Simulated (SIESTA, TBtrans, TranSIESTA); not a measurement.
# 5 atomic layers of AlAs(001), As-terminated, between Pt(100) leads: electron transport, part 2 of 4

Which level of theory is enough for the transmission of 5 atomic layers of AlAs(001), As-terminated, between Pt(100) leads? The current runs along the third cell vector; the first and last atoms are layers of the leads.

SIESTA 5.4.2, TranSIESTA 5.4.2 and TBtrans 5.4.2; PBE, numerical atomic orbitals (DZP), PseudoDojo norm-conserving files converted to PSML; other levels are named step by step (the session's first sound run).

So far. Step 2 (The electrode): SIESTA lists orbital radii in bohr. The longest on the lead's atoms, 6.39 bohr, is 3.38 Å, so two such orbitals overlap up to 6.77 Å; the nearest atoms of layers two apart are 10.12 Å apart. The projectors of the pseudopotentials let the Hamiltonian reach a little farther than the overlap.

### Step 3. The junction at zero bias, case PBE, DZP

This step: PBE, numerical atomic orbitals (DZP), PseudoDojo norm-conserving files converted to PSML; open system by non-equilibrium Green functions (TranSIESTA 5.4.2).

The scattering region is made self-consistent with the leads attached; the density comes from a contour in the complex plane, and the charge is free to flow in or out.

DEV.fdf reads:

```
SystemLabel DEV
NumberOfAtoms 31
NumberOfSpecies 3
%block ChemicalSpeciesLabel
  1 78 Pt
  2 33 As
  3 13 Al
%endblock ChemicalSpeciesLabel
LatticeConstant 1.0 Ang
%block LatticeVectors
  3.970000 0.000000 0.000000
  0.000000 3.970000 0.000000
  0.000000 0.000000 33.104624
%endblock LatticeVectors
AtomicCoordinatesFormat Ang
%block AtomicCoordinatesAndAtomicSpecies
  0.000000 0.000000 0.992500 1
  1.985000 1.985000 0.992500 1
  1.985000 0.000000 2.977500 1
  0.000000 1.985000 2.977500 1
  0.000000 0.000000 4.962500 1
  1.985000 1.985000 4.962500 1
  1.985000 0.000000 6.947500 1
  0.000000 1.985000 6.947500 1
  0.000000 0.000000 8.932500 1
  1.985000 1.985000 8.932500 1
  1.985000 0.000000 10.917500 1
  0.000000 1.985000 10.917500 1
  0.000000 0.000000 12.642804 2
  1.985000 0.000000 14.101308 3
  1.985000 1.985000 15.559812 2
  0.000000 1.985000 17.018316 3
  0.000000 0.000000 18.476819 2
  1.985000 0.000000 20.202124 1
  0.000000 1.985000 20.202124 1
  0.000000 0.000000 22.187124 1
  1.985000 1.985000 22.187124 1
  1.985000 0.000000 24.172124 1
  0.000000 1.985000 24.172124 1
  0.000000 0.000000 26.157124 1
  1.985000 1.985000 26.157124 1
  1.985000 0.000000 28.142124 1
  0.000000 1.985000 28.142124 1
  0.000000 0.000000 30.127124 1
  1.985000 1.985000 30.127124 1
  1.985000 0.000000 32.112124 1
  0.000000 1.985000 32.112124 1
%endblock AtomicCoordinatesAndAtomicSpecies
XC.Functional GGA
XC.Authors PBE
PAO.BasisSize DZP
PAO.EnergyShift 0.01 Ry
PAO.SplitNorm 0.15
Mesh.Cutoff 300 Ry
ElectronicTemperature 300 K
Spin non-polarized
MaxSCFIterations 200
SCF.MustConverge true
SCF.DM.Tolerance 0.002
SCF.H.Tolerance 0.03 eV
TS.SCF.DM.Tolerance 0.0001
TS.SCF.H.Tolerance 2.205e-04 Ry
SCF.Mixer.Method Pulay
SCF.Mixer.Weight 0.05
SCF.Mixer.History 10
WriteMullikenPop 1
%block kgrid.MonkhorstPack
  8 0 0 0.0
  0 8 0 0.0
  0 0 2 0.0
%endblock kgrid.MonkhorstPack
%block TS.Elecs
  Left
  Right
%endblock TS.Elecs
%block TS.Elec.Left
  HS ELEC.TSHS
  DM-init bulk
  chemical-potential Left
  semi-inf-direction -A3
  electrode-position 1
  bulk true
  Eta 0.0001 eV
  Out-of-core true
  tbt.Out-of-core false
%endblock TS.Elec.Left
%block TS.Elec.Right
  HS ELEC.TSHS
  DM-init bulk
  chemical-potential Right
  semi-inf-direction +A3
  electrode-position end -1
  bulk true
  Eta 0.0001 eV
  Out-of-core true
  tbt.Out-of-core false
%endblock TS.Elec.Right
%block TS.ChemPots
  Left
  Right
%endblock TS.ChemPots
%block TS.ChemPot.Left
  mu V/2
  contour.eq
    begin
      C-Left
      T-Left
    end
%endblock TS.ChemPot.Left
%block TS.Contour.C-Left
  part circle
  from -120.0 eV + V/2 to -10 kT + V/2
  points 40
  method g-legendre
%endblock TS.Contour.C-Left
%block TS.Contour.T-Left
  part tail
  from prev to inf
  points 10
  method g-fermi
%endblock TS.Contour.T-Left
%block TS.ChemPot.Right
  mu -V/2
  contour.eq
    begin
      C-Right
      T-Right
    end
%endblock TS.ChemPot.Right
%block TS.Contour.C-Right
  part circle
  from -120.0 eV - V/2 to -10 kT - V/2
  points 40
  method g-legendre
%endblock TS.Contour.C-Right
%block TS.Contour.T-Right
  part tail
  from prev to inf
  points 10
  method g-fermi
%endblock TS.Contour.T-Right
TS.Elecs.Neglect.Principal true
TS.Contours.Eq.Pole 2.5 eV
%block TS.Contours.nEq
  neq
%endblock TS.Contours.nEq
%block TS.Contour.nEq.neq
  part line
  from -|V|/2 - 5 kT to |V|/2 + 5 kT
  delta 0.02 eV
  method mid-rule
%endblock TS.Contour.nEq.neq
Diag.ParallelOverK true
SaveElectrostaticPotential true
DM.UseSaveDM true
SolutionMethod transiesta
TS.Voltage 0 eV
TS.SCF.dQ.Converge false
TS.Contours.nEq.Eta 0.005 eV
```

On the command line:

```sh
$ OMP_NUM_THREADS=1 mpirun -n 4 siesta DEV.fdf > dzp.scf0.out
```

Output:

```text
[set-up: chosen lines alone; mixer, timer, moment and ruler lines and repeats of a warning are left out throughout]
                           *  WELCOME TO SIESTA  *
reinit: Reading from file DEV.fdf
reinit: System Label: DEV
Semicore shell(s) with  8 electrons included in the valence for Pt
Semicore shell(s) with 10 electrons included in the valence for As
# WARNING: This information might be incomplete!
siesta: System type = bulk
initatomlists: Number of atoms, orbitals, and projectors:     31   574   922
redata: Spin configuration                          = none
redata: Mesh Cutoff                                 =   300.0000 Ry
redata: Max. number of SCF Iter                     =      200
Total number of electrons:   519.000000
siesta: k-grid: Number of k-points = 77
Electrode: Left has very few k-points in the semi-infinite direction, at least 20 is recommended.
ts: Voltage                                         =    0.0000 Volts
ts: Electronic temperature                          =  300.000000 K
ts: Solution method                                 =    BTD
ts:           >> Electrodes <<
ts: >> Left
ts:   Semi-infinite direction for electrode         = negative wrt. E3
ts:   Chemical shift                                =    0.000000 eV
ts:   Electronic temperature                        =  300.000000 K
ts:   Bulk H, S in electrode region                 =    T
ts: >> Right
ts:   Semi-infinite direction for electrode         = positive wrt. E3
ts:   Chemical shift                                =    0.000000 eV
ts:   Electronic temperature                        =  300.000000 K
ts:   Bulk H, S in electrode region                 =    T
ts:            >> Residual contour <<
ts:    Number of poles                              =   16
ts:          >> Equilibrium contour <<
 Left principal cell is perfect!
 Right principal cell is perfect!
Attempting to read DM, EDM from TSDE file... Failed...
Attempting to read DM from file... Failed...
transiesta: Initialization run using siesta
InitMesh: MESH = 48 x 48 x 360 = 829440
InitMesh: Mesh cutoff (required, used) =   300.000   326.836 Ry
[...]
iscf     Eharris(eV)        E_KS(eV)     FreeEng(eV)     dDmax    Ef(eV) dHmax(eV)
   scf:    1   -96378.820168   -99558.346694   -99558.452912  1.018058  0.224196462.529056
   scf:    2    42273.589110   -58039.776859   -58039.809278 14.166012 10.677103**********
   scf:    3  -111809.381418   -99944.325233   -99944.404621 14.243411  0.208148385.211140
   scf:    4   -98115.680688  -100576.246227  -100576.326770  0.658558 -0.288224238.681047
   scf:    5   -98970.425018  -100695.349800  -100695.445804  0.433397  0.282611224.534078
   scf:    6   -98238.369785  -100490.202144  -100490.275342  0.461608 -0.708468261.797146
   scf:    7  -101041.451236  -101106.922766  -101107.014936  0.329170 -0.505224 34.672925
   scf:    8   -98167.889913  -100122.784916  -100122.869533  0.479549 -0.026228346.834014
   scf:    9   -99173.867823   -99675.292734   -99675.359529  0.299261 -0.481085412.510005
   scf:   10   -99535.286847   -99606.535111   -99606.598547  0.064435 -0.586745418.448844
   scf:   11  -100829.934559  -100279.952379  -100280.040989  0.169301 -1.186347322.324038
   scf:   12  -101334.090134  -101067.209863  -101067.311093  0.233721 -2.122810 81.374269
   scf:   13  -100966.882199  -101027.870136  -101027.972451  0.062756 -2.208244118.800843
   scf:   14  -101177.475681  -101118.437955  -101118.547195  0.094180 -2.476916 57.651757
   scf:   15  -100944.932974  -101102.129754  -101102.239114  0.140310 -2.779838 70.593937
   scf:   16  -100975.559565  -101114.162929  -101114.272244  0.140455 -2.484492 61.238133
   scf:   17  -101012.629013  -101120.631241  -101120.741588  0.127097 -2.778260 54.371953
   scf:   18  -101151.359342  -101145.917391  -101146.027382  0.048487 -2.709148  6.372736
   scf:   19  -101140.727302  -101144.905146  -101145.015972  0.017868 -2.681519 12.771433
   scf:   20  -101144.982324  -101146.154591  -101146.265424  0.017204 -2.728826  3.868106
   scf:   21  -101145.757767  -101146.198631  -101146.309862  0.006636 -2.721922  3.621231
   scf:   22  -101146.268654  -101146.298455  -101146.409906  0.004608 -2.739325  0.492874
   scf:   23  -101146.285048  -101146.297023  -101146.408531  0.001447 -2.737163  0.810364
   scf:   24  -101146.299585  -101146.300546  -101146.412500  0.002390 -2.750520  0.076783
[... further lines left out ...]
ts-q:   229.600   142.615     1.382   142.615     1.402 -0.310E-03
ts-scf:    6  -120776.942625  -120777.036640  -120777.036640  0.003368 -2.751553  0.555526
ts-q:   229.615   142.615     1.380   142.615     1.391  0.424E-03
ts-scf:    7  -120776.423231  -120776.732266  -120776.732266  0.002688 -2.751553  0.253708
ts-q:   229.613   142.615     1.389   142.615     1.391  0.765E-02
ts-scf:    8  -120777.052347  -120776.892339  -120776.892339  0.002015 -2.751553  0.221146
ts-q:   229.610   142.615     1.384   142.615     1.389 -0.137E-02
ts-scf:    9  -120776.458252  -120776.677169  -120776.677169  0.002276 -2.751553  0.046080
ts-q:   229.619   142.615     1.390   142.615     1.391  0.146E-01
ts-scf:   10  -120776.894417  -120776.783951  -120776.783951  0.002598 -2.751553  0.227251
ts-q:   229.604   142.615     1.376   142.615     1.384 -0.213E-01
ts-scf:   11  -120775.661685  -120776.231987  -120776.231987  0.002517 -2.751553  0.251024
ts-q:   229.612   142.615     1.384   142.615     1.389 -0.290E-03
ts-scf:   12  -120776.862162  -120776.544170  -120776.544170  0.001503 -2.751553  0.017447
ts-q:   229.612   142.615     1.384   142.615     1.388 -0.508E-03
ts-scf:   13  -120776.554807  -120776.549527  -120776.549527  0.000204 -2.751553  0.008067
ts-q:   229.612   142.615     1.384   142.615     1.389 -0.782E-03
ts-scf:   14  -120776.601450  -120776.575536  -120776.575536  0.000433 -2.751553  0.005500
ts-q:   229.612   142.615     1.384   142.615     1.389 -0.586E-03
ts-scf:   15  -120776.624497  -120776.599985  -120776.599985  0.000439 -2.751553  0.005186
ts-q:   229.612   142.615     1.384   142.615     1.389 -0.643E-03
ts-scf:   16  -120776.609284  -120776.604644  -120776.604644  0.000131 -2.751553  0.004026
ts-q:   229.612   142.615     1.384   142.615     1.389 -0.644E-03
ts-scf:   17  -120776.602812  -120776.603728  -120776.603728  0.000067 -2.751553  0.002383
SCF Convergence by DM+H criterion
max |DM_out - DM_in|         :     0.0000669739
max |H_out - H_in|      (eV) :     0.0023831027
     Q(TS) - Q(dev)          :    -0.0006444598
SCF cycle converged after 17 iterations
[...]
siesta: E_KS(eV) =          -101146.3505
[...]
Max    1.200754    constrained
[...]
Max    1.200754    constrained
[...]
transiesta: Charge distribution, target =    519.00000
Total charge                  [Q]  :    518.99936
Device                        [D]  :    229.61191
Left                          [E1] :   142.61487
Left                 / device [C1] :     1.38394
Right                         [E2] :   142.61487
Right                / device [C2] :     1.38864
Other                         [O]  :      1.38513
Excess charge                [dQ]  : -6.44460E-04
[...]
siesta: Final energy (eV):
siesta:  Band Struct. =  -16848.534436
siesta:       Kinetic =   32618.200756
siesta:       Hartree =   83842.715948
siesta:         Edftu =       0.000000
siesta:       Eso     =       0.000000
siesta:    Ext. field =       0.000000
siesta:         Exch. =  -17676.576558
siesta:         Corr. =   -1127.091994
siesta:     Bulk bias =       0.000000
siesta:   Exch.-corr. =  -18803.668552
siesta:  Ion-electron = -203735.733095
siesta:       Ion-ion =    4932.134485
siesta:       Ekinion =       0.000000
siesta: D3 dispersion =       0.000000
siesta:         Total = -101146.350458
ts:         E-dN  =       0.000000
ts:     Band Stru =   -7311.257464
ts:       Kinetic =   16434.930352
ts:      Ion-elec = -207182.715962
ts:         Total = -120776.603728
siesta:         Fermi =      -2.751553
siesta: Atomic forces (eV/Ang):
siesta:      1   -0.000000   -0.000000   -0.012699
siesta:      2   -0.000000   -0.000000   -0.012699
siesta:      3    0.000000   -0.000000    0.002309
siesta:      4    0.000000   -0.000000    0.002210
siesta:      5    0.000000    0.000000    0.073393
siesta:      6    0.000000    0.000000    0.071816
siesta:      7   -0.000000   -0.000000   -0.024051
siesta:      8   -0.000000    0.000000   -0.163013
siesta:      9    0.000000    0.000001    0.221050
siesta:     10   -0.000000   -0.000001   -0.406470
siesta:     11   -0.000000   -0.000001   -0.134974
siesta:     12   -0.000001    0.000000    1.200530
siesta:     13    0.000001    0.000006   -0.717335
siesta:     14   -0.000001   -0.000009    0.067278
siesta:     15    0.000000    0.000007   -0.001508
siesta:     16   -0.000000   -0.000003   -0.066121
siesta:     17    0.000000   -0.000003    0.720476
siesta:     18    0.000000   -0.000001   -1.200754
siesta:     19   -0.000001    0.000002    0.126398
siesta:     20    0.000000    0.000001   -0.167861
siesta:     21    0.000000   -0.000000    0.628195
siesta:     22    0.000000   -0.000000    0.047054
siesta:     23    0.000000   -0.000000   -0.095711
siesta:     24   -0.000000    0.000000    0.044988
siesta:     25   -0.000000    0.000000   -0.114609
siesta:     26    0.000000    0.000000   -0.057110
siesta:     27    0.000000    0.000000   -0.045430
siesta:     28    0.000000   -0.000000   -0.002622
siesta:     29   -0.000000   -0.000000   -0.002874
siesta:     30   -0.000000   -0.000000    0.012227
siesta:     31    0.000000   -0.000000    0.012227
siesta: ----------------------------------------
siesta:    Tot   -0.000000    0.000000    0.004309
[...]
WARNING: BASIS_ENTHALPY and BASIS_HARRIS_ENTHALPY files are deprecated. They will be removed in future releases.
[...]
Mulliken Atomic Populations:
Atom #   charge [q] valence [e]  Species
     1     0.000000   18.000000  Pt
     2    -0.000000   18.000000  Pt
     3     0.000000   18.000000  Pt
     4     0.000000   18.000000  Pt
     5    -0.000722   18.000722  Pt
     6    -0.000315   18.000315  Pt
     7    -0.003330   18.003330  Pt
     8     0.004962   17.995038  Pt
     9    -0.002624   18.002624  Pt
    10    -0.047292   18.047292  Pt
    11     0.035843   17.964157  Pt
    12     0.084257   17.915743  Pt
    13     0.179113   14.820887  As
    14    -0.586585    3.586585  Al
    15     0.674080   14.325920  As
    16    -0.586631    3.586631  Al
    17     0.179348   14.820652  As
    18     0.083836   17.916164  Pt
    19     0.035748   17.964252  Pt
    20     0.003751   17.996249  Pt
    21    -0.049285   18.049285  Pt
    22     0.003296   17.996704  Pt
    23    -0.005053   18.005053  Pt
    24     0.002617   17.997383  Pt
    25    -0.004094   18.004094  Pt
    26    -0.000152   18.000152  Pt
    27    -0.000126   18.000126  Pt
    28     0.000000   18.000000  Pt
    29    -0.000000   18.000000  Pt
    30     0.000000   18.000000  Pt
    31    -0.000000   18.000000  Pt
--------------------
 Total     0.000644
[...]
Job completed
Job completed
```

It took 15 min on 4 MPI ranks of Arm Neoverse V1, shared host; peak memory 1.4 GiB.

Numbers from this step:

- orbitals: 574
- excess charge of the open region: -6.44e-4 e

The open region is not held to a fixed charge; it ends 6.4e-4 electron under neutrality, which is small. The largest force on an atom between the electrode layers and over 3 Å from them is 1.2 eV/Å, so this geometry lies well off its minimum at this level.

(Continued in part 3 of 4.)

[Logs are printed without paths, hosts, clocks, repeated set-up lines and the standing remarks that a program may print on its own settings, such as how far it seeks lower states.]

[Hosts, paths, dates, database ids (printed as entryN), source tags and the programs' standing remarks are cut or masked in the printed files.]

[The hand estimate by Mott's formula is printed only where it lies within 25 % of the full integral.]
